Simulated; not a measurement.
# The F-CC-F chair monolayer under a gate

How does the F-CC-F chair monolayer take up charge from its gate?

Program: an electronic-structure code. Level of theory: plane-wave DFT, PBE-D3(BJ), built-in PAW. Results are calculated unless marked as measured.

### Step 1. Set-up

The cell holds 4 atoms: 2 F and 2 C. Cell: a = 2.508 Å, b = 2.508 Å, c = 37.367 Å, α = 90.0°, β = 90.0°, γ = 120.0°. Vacuum lies along c.

### Step 2. Relaxation

The starting cell is a guess, so the in-plane lattice and the atoms are relaxed first, with the slab cut off from its images along the normal.

input.yaml reads:

```yaml
crystal:
  lattice:
    - [2.508, 0.0, 0.0]
    - [-1.254, 2.1719917127, 0.0]
    - [0.0, 0.0, 37.3666666664]
  atoms:
    - { symbol: F, position: [0.6666666667, 0.3333333333, 0.4576271186] }
    - { symbol: C, position: [0.6666666667, 0.3333333333, 0.493220339] }
    - { symbol: C, position: [0.3333333333, 0.6666666667, 0.506779661] }
    - { symbol: F, position: [0.3333333333, 0.6666666667, 0.5423728814] }
  periodic: [true, true, false]
kpoints:
  mp_grid: { grid: [18, 18, 1] }
hamiltonian:
  xc: pbe
  dispersion: d3bj
scf:
  occupations: { method: fermi_dirac, width: 0.05 }
  convergence: { dr2_threshold: 1.0e-09 }
relax:
  f_tol: 0.004
  max_steps: 90
  cell: {}
output:
  write_potential: true
  write_density: true
  volumetric_format: npy
```

Launch:

```sh
$ dft run input.yaml --threads 4 --pin off --max-ram 8192MiB --backend cpu --events-out ev --progress --plain --runs-dir out
```

Numbers of over 12 decimals in the logs are rounded to 6 here.

Output:

```text
Warning: relax.cell: scf.convergence.dr2_threshold = 1e-9 eV is looser than the 2.30732254333e-10 eV advised for a relaxation that steers and ends on the stress (1e-10 eV for each atom of the cell: 4, times the square of relax.cell.stress_2d_tol = 0.05 N/m over 13.2 Å (the atoms' height at the walk's start and 5 Å past either face), 3.797e-2 GPa, over a crystal's default 0.05). What an SCF threshold leaves in a stress goes as its square root, and in the free energy as the threshold itself, and one threshold admits the most on a small cell: [figures from the program's tests cut] Set scf.convergence.dr2_threshold to 2.30732254333e-10 eV or tighter. [rest of the remark cut]
Engine: dft, x86_64-unknown-linux-gnu
Pseudopotentials: kind: paw
Pseudopotential: F, paw, valence charge 7, recommended cutoff 420 eV (normal), F.paw
Pseudopotential: C, paw, valence charge 4, recommended cutoff 420 eV (normal), C.paw
Functional definition: PBE
  parameter kappa = 0.804
  parameter beta = 0.066725
  exchange = pbe_x(kappa = kappa, mu = beta*pi^2/3)
  correlation = pbe_c(beta = beta)
Crystal: 4 atoms, lattice volume = 203.550 Å³
Basis set: ecut = 420 eV, 3983 PW (Γ), exchange–correlation on 36×36×500 points (8 copies of the dense FFT grid, shifted against one another)
Bands: 15, of which v1, the nominal top of the filled ones, is band 11 counted from 1 (10 counted from 0)
Symmetry: 12 space group operations
Space group: P-3m1 (ITA 164), of the structure as read, at distance tolerance 5.9e-5 Å
k-points: 37 of 324
Non-local potential: F, projectors of the file, l = 0: 2, l = 1: 2, l = 2: 1
Non-local potential: C, projectors of the file, l = 0: 2, l = 1: 2, l = 2: 1
PAW form: soft (Blöchl's): semilocal exchange-correlation on the pseudo side does not see the compensation charge
PAW one-centre angular grid: F, 110 points (default); XC on 64 Gauss nodes
PAW one-centre angular grid: C, 110 points (default); XC on 64 Gauss nodes
Initial density: superposition of atomic densities (neutral atoms: chi_scale 0, normalization atom), corrected by the library's trained network
Initial wavefunctions: pseudopotential atomic-orbital guess
Functional: x = pbe(κ = 0.804, μ = 0.219515), c = pbe(β = 0.066725)
SCF iter   1: F=—  HF=-2116.414216 eV  |F-HF|=—  |Δ(HF+E_count)|=         —  Δρ=3.70e-3  dr2=1.25e-2  ethr=1.77e-3  ⟨swp⟩=11.9  Hψ=5182  notcnv=0
preconditioner: auto → Resta (q_TF=auto, 1.883 Å⁻¹)  ε∞=1.4  [insulator: Δε(μ)=3.285 eV  Ē_g=19.249 eV  σ=0.050 eV  W_gap=1.00  n_scr=22 (ndim 8)  ℏωp=12.2 eV  f_vac=0.836  D(μ)=0.00/eV (n_scr^D=0)  ε∞_Penn≈1.4  vacuum switching on, ρ_ref=2.7e-2 e/Å³]
SCF iter   2: F=—  HF=-2116.412866 eV  |F-HF|=—  |Δ(HF+E_count)|=   1.35e-3  Δρ=1.84e-3  dr2=2.83e-3  ethr=5.68e-5  ⟨swp⟩=4.3  Hψ=1755  notcnv=0  defer=3
SCF iter   3: F=—  HF=-2116.413123 eV  |F-HF|=—  |Δ(HF+E_count)|=   2.57e-4  Δρ=7.13e-4  dr2=5.68e-4  ethr=1.29e-5  ⟨swp⟩=3.2  Hψ=1203  notcnv=0
SCF iter   4: F=—  HF=-2116.413626 eV  |F-HF|=—  |Δ(HF+E_count)|=   5.03e-4  Δρ=6.62e-5  dr2=4.38e-6  ethr=2.58e-6  ⟨swp⟩=5.2  Hψ=1537  notcnv=0
SCF iter   5: F=—  HF=-2116.413587 eV  |F-HF|=—  |Δ(HF+E_count)|=   3.91e-5  Δρ=1.87e-5  dr2=4.29e-7  ethr=1.99e-8  ⟨swp⟩=3.7  Hψ=1731  notcnv=0
SCF iter   6: F=—  HF=-2116.413520 eV  |F-HF|=—  |Δ(HF+E_count)|=   6.74e-5  Δρ=4.76e-6  dr2=2.12e-8  ethr=1.95e-9  ⟨swp⟩=2.7  Hψ=1103  notcnv=0
SCF iter   7: F=-2116.413520 eV  HF=-2116.413520 eV  |F-HF|=3.01e-10  |Δ(HF+E_count)|=   6.97e-8  Δρ=4.00e-7  dr2=1.55e-10  ethr=4.55e-12  ⟨swp⟩=10.2  Hψ=5152  notcnv=0
SCF 1 converged in 7 iterations: F = -2116.413520 eV  dr2 = 1.55e-10
  greatest PAW one-centre occupation: 0.935 electrons in one spin orbital (limit 2), on the F atom at site 3 (counted from 0), in its partial waves of l = 0
relax step   1: F+E_penalty+E_count = -2116.41352003 eV  Δ(F+E_penalty+E_count) = +0.000e0 eV  max|allowed force component| = 1.756e0 eV/Å  Δτ_max = 0.0000 Å  P = +11.178 N/m  Ω = 203.550 Å³  fix = [c, alpha, beta]  reactions: c +0.000 N/m  (7 SCF iters, accepted)
Crystal: 4 atoms, lattice volume = 211.927 Å³
Basis set: ecut = 420 eV, 4247 PW (Γ), exchange–correlation on 36×36×500 points (8 copies of the dense FFT grid, shifted against one another)
Initial density: handed on by an earlier stage of this run
Initial wavefunctions: those handed on with the density
iter 1 solved again at ethr=1.66e-4 eV; its pass at ethr=3.10e-3 eV (dr2=3.66e-2 eV) is discarded
SCF iter   1: F=—  HF=-2116.567645 eV  |F-HF|=—  |Δ(HF+E_count)|=         —  Δρ=5.06e-3  dr2=3.70e-2  ethr=1.66e-4  ⟨swp⟩=3.0  Hψ=4681  notcnv=0  defer=3
preconditioner: auto → Resta (q_TF=auto, 1.870 Å⁻¹)  ε∞=1.4  [insulator: Δε(μ)=3.182 eV  Ē_g=18.772 eV  σ=0.050 eV  W_gap=1.00  n_scr=22 (ndim 8)  ℏωp=12.0 eV  f_vac=0.839  D(μ)=0.00/eV (n_scr^D=0)  ε∞_Penn≈1.4  vacuum switching on, ρ_ref=2.6e-2 e/Å³]
SCF iter   2: F=—  HF=-2116.557209 eV  |F-HF|=—  |Δ(HF+E_count)|=   1.04e-2  Δρ=2.16e-3  dr2=3.75e-3  ethr=1.66e-4  ⟨swp⟩=4.2  Hψ=1250  notcnv=0  defer=3
SCF iter   3: F=—  HF=-2116.557198 eV  |F-HF|=—  |Δ(HF+E_count)|=   1.04e-5  Δρ=9.45e-4  dr2=8.41e-4  ethr=1.70e-5  ⟨swp⟩=2.9  Hψ=1336  notcnv=0
SCF iter   4: F=—  HF=-2116.557100 eV  |F-HF|=—  |Δ(HF+E_count)|=   9.83e-5  Δρ=2.90e-4  dr2=6.77e-5  ethr=3.82e-6  ⟨swp⟩=3.2  Hψ=1187  notcnv=0
SCF iter   5: F=—  HF=-2116.557148 eV  |F-HF|=—  |Δ(HF+E_count)|=   4.79e-5  Δρ=6.15e-5  dr2=2.25e-6  ethr=3.08e-7  ⟨swp⟩=3.2  Hψ=1255  notcnv=0
SCF iter   6: F=—  HF=-2116.557086 eV  |F-HF|=—  |Δ(HF+E_count)|=   6.17e-5  Δρ=7.20e-6  dr2=6.68e-8  ethr=1.02e-8  ⟨swp⟩=3.1  Hψ=1249  notcnv=0
SCF iter   7: F=-2116.557086 eV  HF=-2116.557086 eV  |F-HF|=2.50e-11  |Δ(HF+E_count)|=   4.51e-8  Δρ=7.26e-7  dr2=7.00e-10  ethr=4.55e-12  ⟨swp⟩=10.5  Hψ=5282  notcnv=0
SCF 2 converged in 7 iterations: F = -2116.557086 eV  dr2 = 7.00e-10
  greatest PAW one-centre occupation: 0.934 electrons in one spin orbital (limit 2), on the F atom at site 3 (counted from 0), in its partial waves of l = 0
relax step   2: F+E_penalty+E_count = -2116.55708612 eV  Δ(F+E_penalty+E_count) = -1.436e-1 eV  max|allowed force component| = 8.167e-1 eV/Å  Δτ_max = 0.0160 Å  P = +3.895 N/m  Ω = 211.927 Å³  energy of the carried Pulay correction = -1.066e-2 eV  fix = [c, alpha, beta]  reactions: c +0.000 N/m  (7 SCF iters, accepted)
Crystal: 4 atoms, lattice volume = 216.272 Å³
Basis set: ecut = 420 eV, 4343 PW (Γ), exchange–correlation on 36×36×500 points (8 copies of the dense FFT grid, shifted against one another)
iter 1 solved again at ethr=7.82e-5 eV; its pass at ethr=3.10e-3 eV (dr2=1.72e-2 eV) is discarded
[...]
relax step   4: F+E_penalty+E_count = -2116.58190597 eV  Δ(F+E_penalty+E_count) = +6.113e-4 eV  max|allowed force component| = 2.851e-2 eV/Å  Δτ_max = 0.0027 Å  P = -0.142 N/m  Ω = 217.129 Å³  energy of the carried Pulay correction = -1.706e-2 eV  fix = [c, alpha, beta]  reactions: c -0.000 N/m  (7 SCF iters, accepted)
[...]
relax step   5: F+E_penalty+E_count = -2116.58231315 eV  Δ(F+E_penalty+E_count) = -4.072e-4 eV  max|allowed force component| = 2.496e-2 eV/Å  Δτ_max = 0.0012 Å  P = +0.057 N/m  Ω = 216.839 Å³  energy of the carried Pulay correction = -1.671e-2 eV  fix = [c, alpha, beta]  reactions: c +0.000 N/m  (5 SCF iters, accepted)
[...]
relax step   6: F+E_penalty+E_count = -2116.58223428 eV  Δ(F+E_penalty+E_count) = +7.887e-5 eV  max|allowed force component| = 2.925e-4 eV/Å  Δτ_max = 0.0003 Å  P = +0.001 N/m  Ω = 216.915 Å³  energy of the carried Pulay correction = -1.680e-2 eV  fix = [c, alpha, beta]  reactions: c +0.000 N/m  (5 SCF iters, accepted)
[...]
relax step   7: F+E_penalty+E_count = -2116.60893893 eV  Δ(F+E_penalty+E_count) = -2.670e-2 eV  max|allowed force component| = 6.351e-3 eV/Å  Δτ_max = 0.0000 Å  P = +0.959 N/m  Ω = 216.915 Å³  fix = [c, alpha, beta]  reactions: c +0.000 N/m  stress off target by 9.59e-1 N/m on what of the cell is left free  SCF on the basis re-selected at this cell (its energy is not comparable with the rows above)  (6 SCF iters)
[...]
relax step   8: F+E_penalty+E_count = -2116.60846471 eV  Δ(F+E_penalty+E_count) = +4.742e-4 eV  max|allowed force component| = 9.061e-4 eV/Å  Δτ_max = 0.0001 Å  P = +0.108 N/m  Ω = 218.250 Å³  energy of the carried Pulay correction = -1.658e-3 eV  fix = [c, alpha, beta]  reactions: c +0.000 N/m  (6 SCF iters, accepted)
[...]
relax step   9: F+E_penalty+E_count = -2116.60824960 eV  Δ(F+E_penalty+E_count) = +2.151e-4 eV  max|allowed force component| = 9.219e-4 eV/Å  Δτ_max = 0.0001 Å  P = -0.004 N/m  Ω = 218.430 Å³  energy of the carried Pulay correction = -1.889e-3 eV  fix = [c, alpha, beta]  reactions: c -0.000 N/m  (5 SCF iters, accepted)
iter 1 solved again at ethr=1.97e-7 eV; its pass at ethr=3.10e-3 eV (dr2=4.34e-5 eV) is discarded
SCF iter   1: F=—  HF=-2116.609867 eV  |F-HF|=—  |Δ(HF+E_count)|=         —  Δρ=4.46e-5  dr2=5.44e-7  ethr=1.97e-7  ⟨swp⟩=5.4  Hψ=7344  notcnv=0
preconditioner: auto → Resta (q_TF=auto, 1.861 Å⁻¹)  ε∞=1.4  [insulator: Δε(μ)=3.204 eV  Ē_g=18.343 eV  σ=0.050 eV  W_gap=1.00  n_scr=22 (ndim 8)  ℏωp=11.8 eV  f_vac=0.838  D(μ)=0.00/eV (n_scr^D=0)  ε∞_Penn≈1.4  vacuum switching on, ρ_ref=2.4e-2 e/Å³]
SCF iter   2: F=—  HF=-2116.610077 eV  |F-HF|=—  |Δ(HF+E_count)|=   2.10e-4  Δρ=1.98e-5  dr2=1.40e-7  ethr=2.47e-9  ⟨swp⟩=3.2  Hψ=1273  notcnv=0
SCF iter   3: F=—  HF=-2116.610138 eV  |F-HF|=—  |Δ(HF+E_count)|=   6.11e-5  Δρ=8.35e-6  dr2=4.47e-8  ethr=6.35e-10  ⟨swp⟩=3.3  Hψ=1255  notcnv=0
SCF iter   4: F=—  HF=-2116.610153 eV  |F-HF|=—  |Δ(HF+E_count)|=   1.54e-5  Δρ=1.33e-6  dr2=1.09e-9  ethr=2.03e-10  ⟨swp⟩=3.1  Hψ=1208  notcnv=0
iter 5 met the thresholds in force, and the SCF goes on: an eigenvalue changes by 2.70 meV, over its tolerance of 1.00 meV (output.eigenvalues, Limitations)
SCF iter   5: F=-2116.610155 eV  HF=-2116.610155 eV  |F-HF|=3.89e-8  |Δ(HF+E_count)|=   1.41e-6  Δρ=1.53e-7  dr2=1.04e-11  ethr=4.55e-12  ⟨swp⟩=19.1  Hψ=5273  notcnv=0
SCF iter   6: F=-2116.610155 eV  HF=-2116.610155 eV  |F-HF|=9.82e-11  |Δ(HF+E_count)|=   3.88e-8  Δρ=2.60e-8  dr2=3.23e-13  ethr=1.00e-12  ⟨swp⟩=8.1  Hψ=3452  notcnv=0
SCF 10 converged in 6 iterations: F = -2116.610155 eV  dr2 = 3.23e-13
relax step  10: F+E_penalty+E_count = -2116.61015491 eV  Δ(F+E_penalty+E_count) = -1.905e-3 eV  max|allowed force component| = 1.366e-3 eV/Å  Δτ_max = 0.0000 Å  P = +0.023 N/m  Ω = 218.430 Å³  fix = [c, alpha, beta]  reactions: c +0.000 N/m  stress off target by 2.32e-2 N/m on what of the cell is left free  SCF on the basis re-selected at this cell (its energy is not comparable with the rows above)  (6 SCF iters)
basis re-selected at this cell: Δ(F+E_penalty+E_count) = -1.905e-3 eV, ΔP = +0.027 N/m vs the last step (what re-selecting the basis moved, of the pressure what is left beyond the Pulay correction that the steps carried, after the strain that the cell walked since its last selection, with what the two solves' SCF thresholds leave and, on support functions, any second-order correction that the steps lacked; it is no m [...]
WARN: The output density's exchange-correlation potential varies sharply where the density is thin. Do not read a vacuum level from v_tot or v_xc, or from such a field of the output density. On a cell that repeats whose density bears no net charge and no dipole along the vacuum's axis use v_es (v_loc + v_h of the components); under efield.dipole_correction with no amplitude use v_es + v_field, which holds any externa [...]
SCF converged after 6 iterations
an eigenvalue changed by more than its tolerance at an iteration that met the thresholds in force, so the SCF went on 1 time: the last check found none over its tolerance
Free energy (F): -2116.610155 eV
Harris-Foulkes:  -2116.610155 eV  (|F-HF|=9.82e-11)
Internal energy: -2116.610155 eV  (E = F + TS)
E sigma→0 (E₀):  -2116.610155 eV
Fermi energy:    -6.065521 eV
--- Per-component energies (eV) ---
  E_band       = -382.202064
  E_kinetic    = 591.489068
  E_local      = -59562.118236  (includes V_loc(G=0)·N_el)
  E_nonlocal   = 199.519362
  E_hartree    = 29427.539900
  E_xc         = -254.074561
  E_vxc        = -321.672808  (∫ρ·V_xc dr)
  E_paw        = -598.728885  (= ΣΔE_a)
  E_vpaw       = -144.503380  (= ΣTr[D̂ρ^β])
  E_aug_tail   = 0.004120  (compensation charges beyond the density's cutoff)
  E_ewald      = 28080.055556
  E_disp       = -0.296480  (pairwise vdW)
  E_smearing   = -0.000000  (= −TS)
  E_closure    = 0.000000  (closes the sum)
  Σ components = -2116.610155   (vs F -2116.610155, Δ=0.00e0)
--- Forces (eV/Å), atoms counted from 1 ---
  atom   1  F     -0.00000000    -0.00000000    -0.00046180
  atom   2  C      0.00000000     0.00000000    -0.00136629
  atom   3  C     -0.00000000    -0.00000000     0.00136629
  atom   4  F      0.00000000     0.00000000     0.00046180
  max |Σ_I F_I| component: 6.94e-17 eV/Å
--- 2D stress c σ (N/m, compression-positive) ---
        0.023161       0.000000      -0.000000
       -0.000000       0.023161       0.000000
       -0.000000       0.000000       0.000000
  P = ½ c Tr σ = 0.0232 N/m
--- Band table (eV; the first three rows and the last of 37) ---
  k-point 0: bands = [... 7 lower, -10.7984, -10.7984, -7.6941, -7.6941, -4.4907, -0.2932, -0.2912, -0.2912]
  k-point 1: bands = [... 7 lower, -10.8534, -10.8096, -7.9142, -7.7716, -4.3122, -0.2995, -0.1693, -0.0818]
  k-point 2: bands = [... 7 lower, -11.0119, -10.8442, -8.4536, -7.9705, -3.8979, -0.2454 (-0.2453°), 0.0873, 0.2486]
  k-point 36: bands = [... 7 lower, -12.7347, -11.3634, -11.3634, -10.6951, 1.2578, 1.2578, 3.2844, 4.8211]
  ° read free of the cell's end (the report's vacuum.weakly_bound_levels)
--- Relaxed structure (8 steps of the walk, 8 accepted, 2 SCFs on fresh bases) ---
  F+E_penalty+E_count = -2116.61015491 eV   max|allowed force component| = 1.366e-3 eV/Å   (the final SCF, on the basis selected at the relaxed cell)
  cell:  # Å, volume = 218.4303 Å³
    - [2.598059, 0.0, 0]
    - [-1.299029, 2.249985, 0]
    - [0, 0, 37.3666666664]
  atoms:
    - { symbol: F, position: [0.666667, 0.333333, 0.456711] }
    - { symbol: C, position: [0.666667, 0.333333, 0.493414] }
    - { symbol: C, position: [0.333333, 0.666667, 0.506586] }
    - { symbol: F, position: [0.333333, 0.666667, 0.543289] }
```

It took 47 s on 4 threads of Intel Xeon at 2.50GHz (Skylake/Cascade Lake), shared host; peak memory 0.59 GiB.

Step by step:

```
step  energy less that of the first step (eV)  largest force component (eV/Å)  volume (Å³)
   1                                   0.0000                          1.7563       203.55
   2                                  -0.1436                          0.8167       211.93
   3                                  -0.1690                          0.1275       216.27
   4                                  -0.1684                          0.0285       217.13
   5                                  -0.1688                          0.0250       216.84
   6                                  -0.1687                          0.0003       216.91
  7*                                  -0.1954                          0.0064       216.91
   8                                  -0.1949                          0.0009       218.25
   9                                  -0.1947                          0.0009       218.43
 10*                                  -0.1966                          0.0014       218.43
```

Relaxation steps marked * repeat the geometry before them on a plane-wave basis chosen anew for their cell, so energy and pressure can jump there.

The run keeps the 12 symmetry operations that it works with, so distortions that break them were not tested.

```
cell as run  before  after  change
      a (Å)   2.508  2.598  +3.6 %
      b (Å)   2.508  2.598  +3.6 %
```

The atoms that moved most (Å, along periodic axes as changes of fractional coordinates times the final cell, across vacuum about the mean position):

```
atom     dx     dy      dz  length
  F4  0.000  0.000   0.034   0.034
  F1  0.000  0.000  -0.034   0.034
  C3  0.000  0.000  -0.007   0.007
  C2  0.000  0.000   0.007   0.007
```

Final coordinates:

```xyz
4
Lattice="2.5981 0.0000 0.0000 -1.2990 2.2500 0.0000 0.0000 0.0000 37.3667" Properties=species:S:1:pos:R:3
F     1.2990    0.7500   17.0658
C     1.2990    0.7500   18.4372
C     0.0000    1.5000   18.9294
F     0.0000    1.5000   20.3009
```

Numbers from this step:

```
gap on the k-mesh : 3.203 eV
```

The lattice constant a goes from 2.508 to 2.598 Å.

(Part 1 of 4 ends here.)

[Logs are printed without paths, hosts, clocks, repeated set-up lines and the standing remarks that a program may print on its own settings, such as how far it seeks lower states.]

[Hosts, paths, dates, database ids (printed as entryN), source tags and the programs' standing remarks are cut or masked in the printed files.]

[Maps of the electrostatic potential energy from the program leave out the sawtooth potential of an applied field or a dipole correction, so their vacuum need not be flat; planar profiles and work functions include it.]
